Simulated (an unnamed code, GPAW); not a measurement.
# Cutoff, mesh and smearing for 1T-SbSeBr monolayer, part 2 of 2

How do cutoff, mesh, smearing and the dipole layer change the work function of 1T-SbSeBr monolayer? Where a layer proves gapped, the work function hangs on where the smearing puts the Fermi level, and the band edges take its place.

GPAW 26.7.0 and the unnamed code; unnamed-code plane waves; layer without images along its normal, relaxation of atoms and in-plane cell (the session's first sound run).

So far, upper work function (eV): step 3 (the slab's potential) 5.12; step 6 (cutoff 700 eV) 5.12; step 9 (k mesh 14×14) 5.10; step 10 (smearing 0.01 eV) 4.79.

### Step 11. All levels side by side

The series side by side:

| no. | run | upper ionisation energy (eV) |
| --- | --- | --- |
| 1 | pw | 5.763 |
| 2 | cutoff 700 | 5.761 |
| 3 | k mesh 14×14 | 5.780 |
| 4 | scheme Fermi-Dirac, smearing 0.01 | 5.763 |

### Step 12. Without the dipole layer

The dipole layer is taken out and the cell repeats along the normal.

run.py reads:

```python
import json
import numpy as np
from ase import Atoms
from gpaw import GPAW, PW

slab = Atoms(
    ['Br', 'Sb', 'Se'],
    positions=[
        [2.03951, 1.17751, 8.00000],
        [0.00000, 0.00000, 9.88633],
        [0.00000, 2.35502, 11.41742]],
    cell=[[4.07902, 0.0, -0.0], [-2.03951, 3.53254, 0.0], [-0.0, 0.0, 19.4174]],
    pbc=[True, True, True])

slab.calc = GPAW(mode=PW(400), xc='PBE', kpts={'size': (9, 9, 1), 'gamma': True},
                 occupations={'name': 'fermi-dirac', 'width': 0.05}, nbands='140%',
                 convergence={'density': 1e-05}, maxiter=200,
                 symmetry={'tolerance': 1e-3}, txt='slab.txt')
result = {}
energy = slab.get_potential_energy()
fermi = slab.calc.get_fermi_level()
v = slab.calc.get_electrostatic_potential().mean((0, 1)) - fermi
n = slab.calc.get_pseudo_density().mean((0, 1))
L = slab.cell[2, 2]
z = np.arange(len(v)) * L / len(v)
low, high = slab.positions[:, 2].min(), slab.positions[:, 2].max()
below, above = np.interp([low - 5.8, high + 5.8], z, v)
slopes = [np.interp(x, z, np.gradient(v, z)) for x in (low - 5.8, high + 5.8)]
eps = np.array([[slab.calc.get_eigenvalues(k, s) for k in range(len(slab.calc.get_ibz_k_points()))]
                for s in range(slab.calc.get_number_of_spins())]) - fermi
top, bottom = eps[eps < 0].max(), eps[eps > 0].min()
dipole = slab.get_dipole_moment()[2]
print(f'energy {energy:.4f} eV, Fermi level {fermi:.4f} eV, dipole {dipole:.5f} e A')
print(f'potential 5.8 A off the faces, from the Fermi level: lower {below:.4f} eV, upper {above:.4f} eV')
print(f'slope of the potential there: lower {slopes[0]:.5f}, upper {slopes[1]:.5f} eV/A')
print(f'nearest levels on the mesh: {top:.4f} and {bottom:.4f} eV')
print('magnetic moment', round(slab.get_magnetic_moment(), 3))
result.update(energy=energy, fermi=fermi, dipole=dipole, below=below, above=above, slopes=slopes, edges=[top, bottom],
              z=z.tolist(), v=v.tolist(), n=n.tolist(), positions=slab.positions.tolist(),
              forces=slab.get_forces(apply_constraint=False).tolist(), moments=slab.get_magnetic_moments().tolist())
json.dump(result, open('result.json', 'w'))
```

The run is started by

```console
$ OMP_NUM_THREADS=1 OPENBLAS_NUM_THREADS=1 python run.py
```

The run finished. A setting was moved off its sound value on purpose, so it serves as a test and not as the result.

The fault put into the input: no dipole layer on a slab with a dipole, so the vacuum potential tilts and no work function is defined (dipole = false and pbc_z = true).

Side by side:

| quantity | this run | sound run | difference |
| --- | --- | --- | --- |
| dipole along the normal (e·Å) | 0.052582 | 0.038285 | 0.0143 |

One result that differs is the dipole along the normal, 0.0526 e·Å against 0.0383 e·Å.

### Step 13. Side by side

Results are gathered.

This step: comparison of work functions, dipole (GPAW 26.7.0).

Ladder, by row:

| step | code | work function, upper (eV) | work function, lower (eV) | dipole (e Å) |
| --- | --- | --- | --- | --- |
| pw | GPAW | 5.12 | 5.601 | 0.03829 |
| ecut200 | GPAW | 5.121 | 5.595 | 0.03816 |
| ecut300 | GPAW | 5.12 | 5.602 | 0.03831 |
| ecut700 | GPAW | 5.119 | 5.601 | 0.03842 |
| k3 | GPAW | 5.369 | 5.755 | 0.03076 |
| k5 | GPAW | 5.158 | 5.633 | 0.03789 |
| k14 | GPAW | 5.101 | 5.582 | 0.0383 |
| smear | GPAW | 4.788 | 5.268 | 0.03829 |
| nodip | GPAW | - | - | 0.05258 |

### Step 14. A changed run

One more run, with changed settings.

This step: GPAW, PAW setups; slab in vacuum (GPAW 26.7.0).

run.py: that of step 12 with these lines changed.

```diff
@@ -12,7 +12,8 @@
     cell=[[4.07902, 0.0, -0.0], [-2.03951, 3.53254, 0.0], [-0.0, 0.0, 19.4174]],
-    pbc=[True, True, True])
+    pbc=[True, True, False])
 
-slab.calc = GPAW(mode=PW(400), xc='PBE', kpts={'size': (9, 9, 1), 'gamma': True},
+slab.calc = GPAW(mode=PW(400), xc='pbe96', kpts={'size': (9, 9, 1), 'gamma': True},
                  occupations={'name': 'fermi-dirac', 'width': 0.05}, nbands='140%',
-                 convergence={'density': 1e-05}, maxiter=200,
+                 convergence={'density': 1e-05}, maxiter=75,
+                 poissonsolver={'dipolelayer': 'xy'},
                  symmetry={'tolerance': 1e-3}, txt='slab.txt')
```

The program refused the input before any cycle.

The program's message: “NameError: Unknown functional: pbe96.”

The change that led to it: xc = "pbe96".

### Step 15. What came out

```
work function, upper and lower face (Fermi level placed in the gap by the smearing) : 5.120 and 5.601 eV
ionisation energy from the upper face (highest filled level on the mesh)            : 5.76 eV
electron affinity from the upper face (lowest empty Kohn-Sham level on the mesh)    : 4.58 eV
dipole along the normal                                                             : 0.0383 e Å
```

What this shows: With plane waves and PBE the ionisation energy from the upper face is 5.76 eV and the Kohn-Sham electron affinity 4.58 eV. The two faces differ by 0.48 eV, the step that the slab's dipole makes (e p/(ε0 A) gives 0.48 eV), so the dipole layer is needed. The levels nearest the Fermi level on the mesh lie 1.19 eV apart, so the slab is gapped there: the smearing puts the Fermi level inside the gap, and from either face the ionisation energy is the work function plus 0.64 eV. Both are Kohn-Sham levels on the mesh, and semilocal gaps are too small, so the affinity tends to come out too large and the ionisation energy too small. Work functions of a gapped slab move with the place of the Fermi level in the gap; over the runs without a planted fault the highest filled level on the mesh lies 5.76 (ecut700) to 6.18 eV (k3) under the upper vacuum level. With elements this heavy, spin-orbit coupling can move band edges by tenths of an eV. The layer's cell and atoms come from the relaxation; spin-orbit coupling and temperature are left out.

[Logs are printed without paths, hosts, clocks, repeated set-up lines and the standing remarks that a program may print on its own settings, such as how far it seeks lower states.]

[Hosts, paths, dates, database ids (printed as entryN), source tags and the programs' standing remarks are cut or masked in the printed files.]
